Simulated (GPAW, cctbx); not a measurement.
# Reading charge transfer from structure factors

NiTe, P6_3/mmc (no. 194), a = 4.0295 Å, b = 4.0295 Å, c = 5.2772 Å, α = 90.00°, β = 90.00°, γ = 120.00°.

```csv
atom,mult.,x,y,z
Te1,2,1/3,2/3,1/4
Ni1,2,0,0,0
```

The structure was built from the NiAs structure type, with a starting volume within about 10 % of a database entry's, and then relaxed; it need not be the stable form.

Absolute values of the static structure factors of the conventional cell from DFT (PBE, GPAW) against free spherical atoms, in electrons:

| hkl | d (Å) | free atoms | crystal |
| --- | --- | --- | --- |
| 100 | 3.490 | 3.10 | 3.65 |
| 101 | 2.911 | 75.24 | 75.25 |
| 002 | 2.639 | 39.69 | 39.26 |
| 102 | 2.105 | 80.85 | 80.95 |
| 110 | 2.015 | 118.33 | 118.34 |
| 200 | 1.745 | 1.29 | 1.24 |
| 201 | 1.657 | 62.34 | 62.24 |
| 112 | 1.601 | 34.56 | 34.52 |
| 103 | 1.571 | 60.92 | 60.93 |
| 202 | 1.455 | 68.36 | 68.53 |

**Question.** Which way does charge move, and which reflections show it best?

Project each element's phase sum on the total phase. |F| rises if density moves to atoms that scatter in phase and falls if it moves to atoms that scatter against it; the rule is for low angles, since changes of shape take over beyond. Where all elements are in phase the terms compete, and the compactness of the donor's and the acceptor's density matters too.

| hkl | Te in phase | Ni in phase | change (e) | (%) |
| --- | --- | --- | --- | --- |
| 100 | -1.0 | +2.0 | +0.55 | +17.7 |
| 101 | +1.7 | 0.0 | +0.01 | 0.0 |
| 002 | +2.0 | -2.0 | -0.43 | -1.1 |
| 102 | +1.0 | +2.0 | +0.10 | +0.1 |
| 110 | +2.0 | +2.0 | +0.01 | 0.0 |
| 200 | -1.0 | +2.0 | -0.05 | -3.9 |
| 201 | +1.7 | 0.0 | -0.09 | -0.1 |
| 112 | +2.0 | -2.0 | -0.04 | -0.1 |

Low-angle reflections that set elements apart and change by more than 0.05 e: 100 and 002 (101 and 200 hardly move and tell little). The signs fit a gain of density on Ni and a loss on Te. The best witness is 100, +17.7 %, where Ni enters with +2.0. The real-space density agrees: Voronoi charges Te +0.24, Ni -0.24 e. The shortest bond, Ni–Ni, has Δρ = +0.01 e/Å³ at its midpoint.

Run times and hardware (NiTe), on shared hosts:

| program | run | level | atoms | k-mesh | cutoff | hardware | wall time |
| --- | --- | --- | --- | --- | --- | --- | --- |
| GPAW | relaxation | PBE, spin-polarised | 4 | 6×6×3 | 570 eV | 4 MPI ranks of Arm Neoverse N1 | 3.5 min |
| GPAW | SCF and density | PBE, spin-polarised | 4 | 7×7×5 | 450 eV | 4 MPI ranks of Arm Neoverse N1 | 41 s |
| cctbx | structure factors | – | – | – | – | 1 thread of Arm Neoverse N1 | 0.46 s |

Each time is that of one step. Some steps read the files of earlier runs, which need not all be listed here.

[Outputs are excerpts: Python notices, other lines and further rows are left out; steps that failed or that the build refused (PBEsol, TPSS) are not shown.]

[Logs are printed without paths, hosts, clocks, repeated set-up lines and the standing remarks that a program may print on its own settings, such as how far it seeks lower states.]
